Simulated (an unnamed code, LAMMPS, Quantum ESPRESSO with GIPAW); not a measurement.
# 29Si and 27Al NMR of a model of aluminosilicate glass

Aim: build a small model, relax it by DFT, and compute the NMR parameters of every atom, sorted by its surroundings. The system is an aluminosilicate glass of 35 atoms, Si4Al6Ca4O21.

## 1. A classical quench

A glass has no crystal structure to start from, so one is made by melting and cooling. A pair potential does this.

4 SiO2, 3 Al2O3 and 4 CaO are placed at random in a cube, melted at 3500 K and cooled at 100 K/ps under a pair potential with partial charges, then annealed from 600 K and put through a short minimisation. The parameters are a working set for making starting structures, not a validated force field for this composition.

glass.data reads:

```
glass

35 atoms
4 atom types

0 7.7750 xlo xhi
0 7.7750 ylo yhi
0 7.7750 zlo zhi

Masses

1 28.085 # Si
2 26.982 # Al
3 40.078 # Ca
4 15.999 # O

Atoms # charge

1 1 2.4000 3.7468 6.1162 5.4804
2 1 2.4000 3.5578 5.9536 3.3136
3 1 2.4000 3.7121 0.3908 3.0980
4 1 2.4000 2.5422 4.1056 7.2004
5 2 1.8000 4.1393 0.1093 6.3304
6 2 1.8000 1.0350 5.6932 0.4977
7 2 1.8000 6.7894 0.9054 0.6471
8 2 1.8000 2.4074 3.8119 3.1037
9 2 1.8000 3.9603 6.9365 0.9044
10 2 1.8000 4.0873 3.2478 5.6759
11 3 1.2000 5.8554 2.4063 6.2325
12 3 1.2000 1.9565 2.3575 5.7751
13 3 1.2000 0.8901 1.2874 3.8844
14 3 1.2000 1.9659 1.1320 2.3037
15 4 -1.2000 0.4263 3.4203 1.5028
16 4 -1.2000 6.2978 6.7673 1.3261
17 4 -1.2000 1.9182 5.8680 6.6692
18 4 -1.2000 7.7143 2.3973 6.6140
19 4 -1.2000 1.8571 7.4913 5.9783
20 4 -1.2000 0.0270 7.1401 4.6090
21 4 -1.2000 6.0719 5.1303 5.1648
22 4 -1.2000 7.1062 1.5812 4.6818
23 4 -1.2000 2.1894 2.5864 0.6891
24 4 -1.2000 5.6945 0.9317 3.7130
[... 8 lines left out ...]
33 4 -1.2000 5.8037 4.4238 0.7841
34 4 -1.2000 4.1915 4.3133 0.0391
35 4 -1.2000 7.0318 4.6756 2.9906
```

in.glass reads:

```
units metal
atom_style charge
boundary p p p
read_data glass.data
pair_style hybrid/overlay coul/dsf 0.25 8.0 pedone 5.5
pair_coeff * * coul/dsf
pair_coeff 1 1 pedone 0 1 1 20 # Si-Si
pair_coeff 1 2 pedone 0 1 1 20 # Si-Al
pair_coeff 1 3 pedone 0 1 1 20 # Si-Ca
pair_coeff 1 4 pedone 0.340554 2.0067 2.1 1 # Si-O
pair_coeff 2 2 pedone 0 1 1 20 # Al-Al
pair_coeff 2 3 pedone 0 1 1 20 # Al-Ca
pair_coeff 2 4 pedone 0.361581 1.900442 2.164818 0.9 # Al-O
pair_coeff 3 3 pedone 0 1 1 20 # Ca-Ca
pair_coeff 3 4 pedone 0.030211 2.241334 2.923245 5 # Ca-O
pair_coeff 4 4 pedone 0.042395 1.379316 3.618701 22 # O-O
neigh_modify every 1 delay 0 check yes one 4000
minimize 1e-6 1e-6 300 3000
reset_timestep 0
timestep 0.001
velocity all create 3500 130 mom yes rot yes
thermo_style custom step temp pe press vol density
thermo 5000
fix 1 all nvt temp 3500 3500 0.1
run 20000
unfix 1
timestep 0.002
thermo 1333
dump 1 all custom 3200 quench.dump id type xs ys zs
dump_modify 1 sort id
fix 2 all nvt temp 3500 300 0.1
run 16000
unfix 2
undump 1
thermo 2500
fix 3 all npt temp 600 300 0.1 iso 1.0 1.0 1.0
run 15000
unfix 3
fix 4 all box/relax iso 0.0
minimize 1e-10 1e-8 2000 20000
write_dump all custom final.dump id type xs ys zs modify sort id
```

On the command line:

```
$ lmp -in in.glass -log none -nocite
```

Numbers of over 12 decimals in the logs are rounded to 6 here.

The log of the run:

```text
LAMMPS
  orthogonal box = (0 0 0) to (7.775 7.775 7.775)
  35 atoms
   Step          Temp          E_pair         E_mol          TotEng         Press
         0   0             -88.293748      0             -88.293748      561640.21
       123   0             -471.86875      0             -471.86875     -10432.677
Loop on 1 procs for 123 steps with 35 atoms
Minimization stats:
  Stopping criterion = linesearch alpha is zero
  Energy initial, next-to-last, final =
     -88.293748  -471.868750458995  -471.868750458995
   Step          Temp          PotEng         Press          Volume        Density
         0   3500          -471.86875      24523.949      470.00361      2.7222843
      5000   3428.7115     -456.42903      4093.9613      470.00361      2.7222843
     10000   2850.6239     -452.3077      -4375.6637      470.00361      2.7222843
     15000   3371.588      -455.51453      74788.158      470.00361      2.7222843
     20000   3566.3159     -455.78992      12184.558      470.00361      2.7222843
Loop on 1 procs for 20000 steps with 35 atoms
   Step          Temp          PotEng         Press          Volume        Density
     20000   3566.3159     -455.78992      12184.558      470.00361      2.7222843
     21328   3438.3161     -453.22826      51137.669      470.00361      2.7222843
     22661   2304.5752     -457.75349      3713.4259      470.00361      2.7222843
     23994   2337.2783     -463.45494     -12052.296      470.00361      2.7222843
     25327   1845.5735     -459.00423     -17747.561      470.00361      2.7222843
     26660   2210.6874     -458.90088      77492.438      470.00361      2.7222843
     27993   2058.7912     -463.20566      8767.5346      470.00361      2.7222843
     29326   1226.3055     -465.46165      29126.228      470.00361      2.7222843
     30659   1179.2533     -468.82315     -5621.4661      470.00361      2.7222843
     31992   1062.2369     -468.91385     -29440.464      470.00361      2.7222843
     33325   873.77682     -470.38893     -35134.88       470.00361      2.7222843
     34658   470.28023     -471.57565     -38768.609      470.00361      2.7222843
     35991   349.44913     -473.11103     -49676.69       470.00361      2.7222843
     36000   348.32471     -473.07329     -43519.322      470.00361      2.7222843
Loop on 1 procs for 16000 steps with 35 atoms
   Step          Temp          PotEng         Press          Volume        Density
     36000   348.32471     -473.07329     -43519.322      470.00361      2.7222843
     37500   521.64652     -471.62257     -35283.106      455.42695      2.8094153
     40000   453.54607     -472.84197      3489.6776      439.23906      2.9129546
     42500   422.85311     -473.07468      15859.184      431.94364      2.9621536
     45000   362.69249     -472.94529     -23682.279      443.81032      2.8829511
     47500   404.74776     -473.26169     -19467.396      449.52661      2.8462907
     50000   355.87155     -473.73912     -4133.3955      447.35942      2.8600793
     51000   268.12289     -473.98175      15151.026      434.95177      2.9416674
Loop on 1 procs for 15000 steps with 35 atoms
WARNING: Energy due to 1 extra global DOFs will be included in minimizer energies
   Step          Temp          PotEng         Press          Volume        Density
     51000   268.12289     -473.98175      15151.026      434.95177      2.9416674
     51009   268.12289     -473.98209      15032.25       434.98202      2.9414628
Loop on 1 procs for 9 steps with 35 atoms
Minimization stats:
  Stopping criterion = energy tolerance
  Energy initial, next-to-last, final =
     -473.981753252719  -473.982087449938  -473.982087493878
```

## 2. DFT relaxation

NMR parameters follow bond lengths and angles closely, so the start is relaxed by DFT first. Cell and atoms are free.

This step: DFT, PBE, plane waves, PAW, scalar-relativistic, relaxation; PAW set soft_1 (unnamed code).

input.yaml reads:

```yaml
crystal:
  lattice:
    - [7.5768804545, 0.0, 0.0]
    - [0.0, 7.5768804545, 0.0]
    - [0.0, 0.0, 7.5768804545]
  atoms:
    - { symbol: Si, position: [0.557589, 0.640516, 0.187463] }
    - { symbol: Si, position: [0.998138, 0.532117, 0.9386] }
    - { symbol: Si, position: [0.09608, 0.162641, 0.251322] }
    - { symbol: Si, position: [0.79334, 0.176742, 0.013985] }
    - { symbol: Al, position: [0.23431, 0.303133, 0.678582] }
    - { symbol: Al, position: [0.423235, 0.296749, 0.013167] }
    - { symbol: Al, position: [0.681409, 0.833522, 0.868141] }
    - { symbol: Al, position: [0.86663, 0.477467, 0.454898] }
    - { symbol: Al, position: [0.190803, 0.550917, 0.322807] }
    - { symbol: Al, position: [0.849299, 0.148001, 0.638142] }
    - { symbol: Ca, position: [0.524211, 0.520346, 0.651137] }
    - { symbol: Ca, position: [0.501396, 0.016399, 0.367492] }
    - { symbol: Ca, position: [0.911269, 0.814799, 0.27473] }
    - { symbol: Ca, position: [0.204144, 0.862868, 0.681591] }
    - { symbol: O, position: [0.763497, 0.053386, 0.849877] }
    - { symbol: O, position: [0.185601, 0.015084, 0.364049] }
    - { symbol: O, position: [0.235894, 0.260732, 0.124864] }
    - { symbol: O, position: [0.033914, 0.629193, 0.479642] }
    - { symbol: O, position: [0.991905, 0.31428, 0.34624] }
    - { symbol: O, position: [0.386189, 0.679597, 0.28528] }
    - { symbol: O, position: [0.953404, 0.072376, 0.117594] }
    - { symbol: O, position: [0.314405, 0.388835, 0.472524] }
    - { symbol: O, position: [0.507874, 0.508396, 0.030751] }
    - { symbol: O, position: [0.87791, 0.362655, 0.979083] }
    - { symbol: O, position: [0.776281, 0.356885, 0.617582] }
    - { symbol: O, position: [0.414537, 0.250244, 0.795635] }
    - { symbol: O, position: [0.072745, 0.146807, 0.677313] }
    - { symbol: O, position: [0.605414, 0.18729, 0.114837] }
    - { symbol: O, position: [0.071112, 0.611654, 0.132288] }
    - { symbol: O, position: [0.49993, 0.802461, 0.735155] }
    - { symbol: O, position: [0.160319, 0.481596, 0.812198] }
    - { symbol: O, position: [0.710905, 0.587321, 0.333245] }
    - { symbol: O, position: [0.887429, 0.696454, 0.857117] }
    - { symbol: O, position: [0.636764, 0.812435, 0.097031] }
    - { symbol: O, position: [0.774976, 0.009031, 0.47835] }
  symmetry: { detect: false }
kpoints:
  mp_grid: { grid: [2, 2, 2] }
scf:
  occupations: { method: fermi_dirac, width: 0.05 }
hamiltonian:
  xc: pbe
  pseudopotentials: { kind: paw, paw: { folder: soft_1 } }
output:
  forces: true
  stress: true
relax:
  f_tol: 0.04
  max_steps: 160
  escape_saddle: false
  cell: { stress_tol: 0.4, fix: [] }
```

On the command line:

```
$ dft run input.yaml --threads 4 --pin off --max-ram 14336MiB --backend cpu --events-out ev --progress --plain --runs-dir out
```

The log of the run:

```text
Engine: dft, aarch64-unknown-linux-gnu
Pseudopotentials: kind: paw
Pseudopotential: Si, paw, valence charge 4, recommended cutoff 420 eV (normal), soft_1/Si.paw
Pseudopotential: Al, paw, valence charge 3, recommended cutoff 420 eV (normal), soft_1/Al.paw
Pseudopotential: Ca, paw, valence charge 10, recommended cutoff 420 eV (normal), soft_1/Ca.paw
Pseudopotential: O, paw, valence charge 6, recommended cutoff 420 eV (normal), soft_1/O.paw
Functional definition: PBE
  parameter kappa = 0.804
  parameter beta = 0.066725
  exchange = pbe_x(kappa = kappa, mu = beta*pi^2/3)
  correlation = pbe_c(beta = beta)
Crystal: 35 atoms, lattice volume = 434.982 Å³
Basis set: ecut = 420 eV, 8409 PW (Γ), exchange–correlation on 108×108×108 points (8 copies of the dense FFT grid, shifted against one another)
Bands: 135, of which v1, the nominal top of the filled ones, is band 100 counted from 1 (99 counted from 0)
Symmetry: 1 space group operations
k-points: 8
Non-local potential: Si, projectors of the file, l = 0: 2, l = 1: 2, l = 2: 1
Non-local potential: Al, projectors of the file, l = 0: 2, l = 1: 2, l = 2: 1
Non-local potential: Ca, projectors of the file, l = 0: 3, l = 1: 2, l = 2: 2
Non-local potential: O, projectors of the file, l = 0: 2, l = 1: 2, l = 2: 1
PAW form: soft (Blöchl's): semilocal exchange-correlation on the pseudo side does not see the compensation charge
PAW one-centre angular grid: Si, 110 points (default); XC on 64 Gauss nodes
PAW one-centre angular grid: Al, 110 points (default); XC on 64 Gauss nodes
PAW one-centre angular grid: Ca, 110 points (default); XC on 64 Gauss nodes
PAW one-centre angular grid: O, 110 points (default); XC on 64 Gauss nodes
Initial density: superposition of atomic densities (chi_scale 0.1, normalization cell, long waves kept (reshape's long-wave potential 0.68 eV rms))
Initial wavefunctions: pseudopotential atomic-orbital guess
Functional: x = pbe(κ = 0.804, μ = 0.219515), c = pbe(β = 0.066725)
SCF iter   1: F=—  HF=-25018.758800 eV  |F-HF|=—  |Δ(HF+E_count)|=         —  Δρ=9.82e-2  dr2=6.27e1  ethr=3.10e-3  ⟨swp⟩=8.4  Hψ=5588  notcnv=0  defer=113
preconditioner: auto → Resta (q_TF=auto, 2.397 Å⁻¹)  ε∞=4.6  [insulator: Δε(μ)=1.551 eV  Ē_g=12.154 eV  σ=0.050 eV  W_gap=1.00  n_scr=92 (ndim 8)  ℏωp=23.1 eV  f_vac=0.009  D(μ)=0.00/eV (n_scr^D=0)  ε∞_Penn≈4.6]
SCF iter   2: F=—  HF=-25001.950317 eV  |F-HF|=—  |Δ(HF+E_count)|=    1.68e1  Δρ=4.23e-2  dr2=1.43e1  ethr=3.10e-3  ⟨swp⟩=3.0  Hψ=2212  notcnv=0  defer=198
SCF iter   3: F=—  HF=-24997.889419 eV  |F-HF|=—  |Δ(HF+E_count)|=    4.06e0  Δρ=1.52e-2  dr2=1.95e0  ethr=3.10e-3  ⟨swp⟩=3.0  Hψ=2145  notcnv=0  defer=229
SCF iter   4: F=—  HF=-24997.488334 eV  |F-HF|=—  |Δ(HF+E_count)|=   4.01e-1  Δρ=4.33e-3  dr2=1.56e-1  ethr=9.74e-4  ⟨swp⟩=3.9  Hψ=1352  notcnv=0  defer=229
SCF iter   5: F=—  HF=-24997.495565 eV  |F-HF|=—  |Δ(HF+E_count)|=   7.23e-3  Δρ=1.45e-3  dr2=1.58e-2  ethr=7.79e-5  ⟨swp⟩=2.2  Hψ=1800  notcnv=0  defer=236
SCF iter   6: F=—  HF=-24997.503185 eV  |F-HF|=—  |Δ(HF+E_count)|=   7.62e-3  Δρ=6.11e-4  dr2=1.66e-3  ethr=7.91e-6  ⟨swp⟩=2.0  Hψ=1392  notcnv=0  defer=236
SCF iter   7: F=—  HF=-24997.504032 eV  |F-HF|=—  |Δ(HF+E_count)|=   8.47e-4  Δρ=1.97e-4  dr2=2.11e-4  ethr=8.28e-7  ⟨swp⟩=2.0  Hψ=1616  notcnv=0  defer=236
SCF iter   8: F=—  HF=-24997.504280 eV  |F-HF|=—  |Δ(HF+E_count)|=   2.48e-4  Δρ=6.72e-5  dr2=2.72e-5  ethr=1.05e-7  ⟨swp⟩=2.0  Hψ=1605  notcnv=0  defer=236
SCF iter   9: F=—  HF=-24997.504688 eV  |F-HF|=—  |Δ(HF+E_count)|=   4.09e-4  Δρ=3.53e-5  dr2=5.26e-6  ethr=1.36e-8  ⟨swp⟩=2.0  Hψ=1848  notcnv=0  defer=236
SCF iter  10: F=—  HF=-24997.504690 eV  |F-HF|=—  |Δ(HF+E_count)|=   1.97e-6  Δρ=1.27e-5  dr2=7.20e-7  ethr=2.63e-9  ⟨swp⟩=2.0  Hψ=1612  notcnv=0  defer=236
[...]
E sigma→0 (E₀):  -25000.773730 eV
Fermi energy:    6.490825 eV
--- Per-component energies (eV) ---
  E_band       = -973.000466
  E_kinetic    = 4936.400700
  E_local      = -12528.002319  (includes V_loc(G=0)·N_el)
  E_nonlocal   = 1605.000288
  E_hartree    = 4601.813379
  E_xc         = -2489.427218
  E_vxc        = -2948.698541  (∫ρ·V_xc dr)
  E_paw        = -11753.778181  (= ΣΔE_a)
  E_vpaw       = -1241.343345  (= ΣTr[D̂ρ^β])
  E_aug_tail   = 0.016696  (compensation charges beyond the density's cutoff)
  E_ewald      = -9372.797076
  E_smearing   = -0.000000  (= −TS)
  E_closure    = 0.000000  (closes the sum)
  Σ components = -25000.773730   (vs F -25000.773730, Δ=0.00e0)
--- Forces (eV/Å), atoms counted from 1 ---
  atom   1  Si    -0.00212514    -0.00292744    -0.01080612
  atom   2  Si     0.00043314     0.00822261    -0.00053178
  atom   3  Si    -0.00950815     0.00475301     0.01874113
  atom   4  Si    -0.00802945    -0.00849405     0.00257585
  atom   5  Al     0.00235160    -0.00055820     0.00173430
  atom   6  Al     0.00430748    -0.00558402     0.01204810
  atom   7  Al     0.00195053     0.00182039    -0.01397971
  atom   8  Al     0.01380851    -0.00647572    -0.00835306
  atom   9  Al    -0.00447541    -0.01232046     0.00389112
  atom  10  Al     0.00351601     0.00826373     0.01196794
  atom  11  Ca    -0.00049682     0.00603754    -0.00407297
  atom  12  Ca     0.00371452    -0.01068584    -0.00237630
  atom  13  Ca     0.00756747     0.00656724     0.00860493
  atom  14  Ca    -0.01882402     0.00918227    -0.00282351
[...]
atom  31  O     -0.00535935     0.00067103     0.00847762
  atom  32  O     -0.00342688     0.00534962    -0.00275426
  atom  33  O     -0.00671091    -0.00532798     0.00647642
  atom  34  O     -0.00153617    -0.00106494    -0.00050347
  atom  35  O      0.00168585    -0.01442034    -0.01300789
  max |Σ_I F_I| component: 3.43e-5 eV/Å
--- Stress (GPa, compression-positive) ---
       -0.041792      -0.021424      -0.018425
       -0.021419      -0.046525       0.025034
       -0.018427       0.025029      -0.005883
  P = ⅓ Tr σ = -0.0314 GPa (-0.314 kbar)
--- Relaxed structure (12 steps of the walk, 11 accepted, 2 SCFs on fresh bases) ---
  F+E_penalty+E_count = -25000.77373001 eV   max|allowed force component| = 2.284e-2 eV/Å   (the final SCF, on the basis selected at the relaxed cell)
  cell:  # Å, volume = 460.2279 Å³
    - [7.621622, -0.039812, -0.349939]
    - [-0.039812, 7.726668, 0.101790]
    - [-0.349939, 0.101790, 7.832649]
  atoms:
    - { symbol: Si, position: [0.547913, 0.645062, 0.178240] }
    - { symbol: Si, position: [0.982514, 0.549413, 0.938541] }
    - { symbol: Si, position: [0.124270, 0.162220, 0.264683] }
    - { symbol: Si, position: [0.805041, 0.180696, 0.010777] }
    - { symbol: Al, position: [0.210117, 0.319806, 0.696154] }
    - { symbol: Al, position: [0.445669, 0.294101, 0.029570] }
    - { symbol: Al, position: [0.659892, 0.842098, 0.864732] }
    - { symbol: Al, position: [0.878487, 0.468607, 0.431339] }
    - { symbol: Al, position: [0.203360, 0.543376, 0.339112] }
    - { symbol: Al, position: [0.844204, 0.130450, 0.628294] }
    - { symbol: Ca, position: [0.553856, 0.498993, 0.692435] }
    - { symbol: Ca, position: [0.496979, -0.00288107, 0.339308] }
    - { symbol: Ca, position: [0.907000, 0.832953, 0.278540] }
    - { symbol: Ca, position: [0.190775, 0.842160, 0.657192] }
    - { symbol: O, position: [0.755410, 0.060417, 0.838408] }
    - { symbol: O, position: [0.184548, -0.00251004, 0.385720] }
    - { symbol: O, position: [0.298309, 0.232157, 0.178219] }
    - { symbol: O, position: [0.040277, 0.640230, 0.463975] }
    - { symbol: O, position: [1.025366, 0.331040, 0.331527] }
    - { symbol: O, position: [0.388949, 0.688006, 0.296254] }
    - { symbol: O, position: [0.974220, 0.081899, 0.116003] }
    - { symbol: O, position: [0.311542, 0.417920, 0.517699] }
    - { symbol: O, position: [0.494593, 0.515387, 0.025122] }
    - { symbol: O, position: [0.852976, 0.374960, 0.951939] }
    - { symbol: O, position: [0.774108, 0.346641, 0.581503] }
    - { symbol: O, position: [0.406786, 0.255133, 0.815170] }
    - { symbol: O, position: [0.072300, 0.133181, 0.689610] }
    - { symbol: O, position: [0.636667, 0.183127, 0.123193] }
    - { symbol: O, position: [0.073870, 0.605397, 0.125754] }
    - { symbol: O, position: [0.481549, 0.790567, 0.721734] }
    - { symbol: O, position: [0.125700, 0.503447, 0.804838] }
    - { symbol: O, position: [0.717621, 0.583308, 0.305112] }
    - { symbol: O, position: [0.845148, 0.700579, 0.855885] }
    - { symbol: O, position: [0.617050, 0.830242, 0.092036] }
    - { symbol: O, position: [0.765795, -0.015251, 0.474095] }
[key lines of the parts left out:]
SCF converged after 4 iterations
Free energy (F): -25000.773730 eV
```

The job ended after 2.2 min (4 threads of Arm Neoverse V1, shared host; peak memory 1.6 GiB).

Relaxation path:

| step | energy less that of the first step (eV) | largest force component (eV/Å) | pressure (GPa) | volume (Å³) |
| --- | --- | --- | --- | --- |
| 1 | 0.0000 | 3.2839 | 9.61 | 434.98 |
| 2 | -1.8875 | 1.6862 | 4.93 | 443.69 |
| 3 | -2.7506 | 0.8058 | -0.30 | 454.92 |
| 4 | -2.9826 | 0.6267 | -0.37 | 458.57 |
| 5 | -3.0647 | 0.2308 | -0.02 | 458.28 |
| 6 | -3.1216 | 0.2833 | 0.31 | 456.74 |
| 7 | -3.1150 | 0.2236 | -0.09 | 457.23 |
| 8 | -3.1468 | 0.0781 | -0.04 | 458.08 |
| 9 | -3.1508 | 0.0713 | 0.03 | 457.42 |
| 10 | -3.1531 | 0.0370 | 0.01 | 457.30 |
| 11* | -3.2581 | 0.0370 | 0.39 | 457.30 |
| 12 | -3.2594 | 0.0557 | -0.02 | 460.43 |
| 13 | -3.2621 | 0.0230 | -0.04 | 460.23 |
| 14* | -3.2690 | 0.0228 | -0.03 | 460.23 |

Relaxation steps marked * repeat the geometry before them on a plane-wave basis chosen anew for their cell, so energy and pressure can jump there. Relaxation step 7 was tried and not accepted.

| cell as run | before | after | change |
| --- | --- | --- | --- |
| a (Å) | 7.577 | 7.630 | +0.7 % |
| b (Å) | 7.577 | 7.727 | +2.0 % |
| c (Å) | 7.577 | 7.841 | +3.5 % |
| α (°) | 90.00 | 88.49 | -1.7 % |
| β (°) | 90.00 | 95.19 | +5.8 % |
| γ (°) | 90.00 | 90.63 | +0.7 % |
| volume (Å³/atom) | 12.43 | 13.15 | +5.8 % |

The atoms that moved most (Å, as changes of fractional coordinates times the final cell):

| atom | dx | dy | dz | length |
| --- | --- | --- | --- | --- |
| O17 | 0.458 | -0.218 | 0.393 | 0.642 |
| O22 | -0.039 | 0.229 | 0.358 | 0.427 |
| Ca11 | 0.212 | -0.162 | 0.311 | 0.410 |
| O33 | -0.322 | 0.033 | 0.006 | 0.324 |
| O31 | -0.262 | 0.169 | -0.043 | 0.315 |
| O19 | 0.260 | 0.127 | -0.125 | 0.315 |
| O25 | -0.004 | -0.083 | -0.283 | 0.295 |
| O24 | -0.181 | 0.093 | -0.203 | 0.287 |

Final coordinates:

```cif
data_structure
_symmetry_space_group_name_H-M 'P 1'
_symmetry_Int_Tables_number 1
_cell_length_a 7.6298
_cell_length_b 7.7274
_cell_length_c 7.8411
_cell_angle_alpha 88.489
_cell_angle_beta 95.190
_cell_angle_gamma 90.628
_cell_volume 460.23
loop_
_atom_site_label
_atom_site_type_symbol
_atom_site_fract_x
_atom_site_fract_y
_atom_site_fract_z
_atom_site_occupancy
Si1 Si 0.54791 0.64506 0.17824 1
Si2 Si 0.98251 0.54941 0.93854 1
Si3 Si 0.12427 0.16222 0.26468 1
Si4 Si 0.80504 0.18070 0.01078 1
Al5 Al 0.21012 0.31981 0.69615 1
Al6 Al 0.44567 0.29410 0.02957 1
Al7 Al 0.65989 0.84210 0.86473 1
Al8 Al 0.87849 0.46861 0.43134 1
Al9 Al 0.20336 0.54338 0.33911 1
Al10 Al 0.84420 0.13045 0.62829 1
Ca11 Ca 0.55386 0.49899 0.69244 1
Ca12 Ca 0.49698 0.99712 0.33931 1
Ca13 Ca 0.90700 0.83295 0.27854 1
Ca14 Ca 0.19077 0.84216 0.65719 1
O15 O 0.75541 0.06042 0.83841 1
O16 O 0.18455 0.99749 0.38572 1
O17 O 0.29831 0.23216 0.17822 1
O18 O 0.04028 0.64023 0.46397 1
O19 O 0.02537 0.33104 0.33153 1
O20 O 0.38895 0.68801 0.29625 1
O21 O 0.97422 0.08190 0.11600 1
O22 O 0.31154 0.41792 0.51770 1
O23 O 0.49459 0.51539 0.02512 1
O24 O 0.85298 0.37496 0.95194 1
O25 O 0.77411 0.34664 0.58150 1
O26 O 0.40679 0.25513 0.81517 1
O27 O 0.07230 0.13318 0.68961 1
O28 O 0.63667 0.18313 0.12319 1
O29 O 0.07387 0.60540 0.12575 1
O30 O 0.48155 0.79057 0.72173 1
O31 O 0.12570 0.50345 0.80484 1
O32 O 0.71762 0.58331 0.30511 1
O33 O 0.84515 0.70058 0.85589 1
O34 O 0.61705 0.83024 0.09204 1
O35 O 0.76580 0.98475 0.47410 1
```

(Continued in part 2 of 3.)

[Banner, clock, file and message-heading lines were taken out of the pw.x and gipaw.x logs.]

[Logs are printed without paths, hosts, clocks, repeated set-up lines and the standing remarks that a program may print on its own settings, such as how far it seeks lower states.]

[Hosts, paths, dates, database ids (printed as entryN), source tags and the programs' standing remarks are cut or masked in the printed files.]

[Where a shifted k mesh is named, it is that of the shielding runs; field gradients and relaxations by the unnamed code can have run on the unshifted mesh.]

[This study's Quantum ESPRESSO runs used a patched development version (8.0dev).]
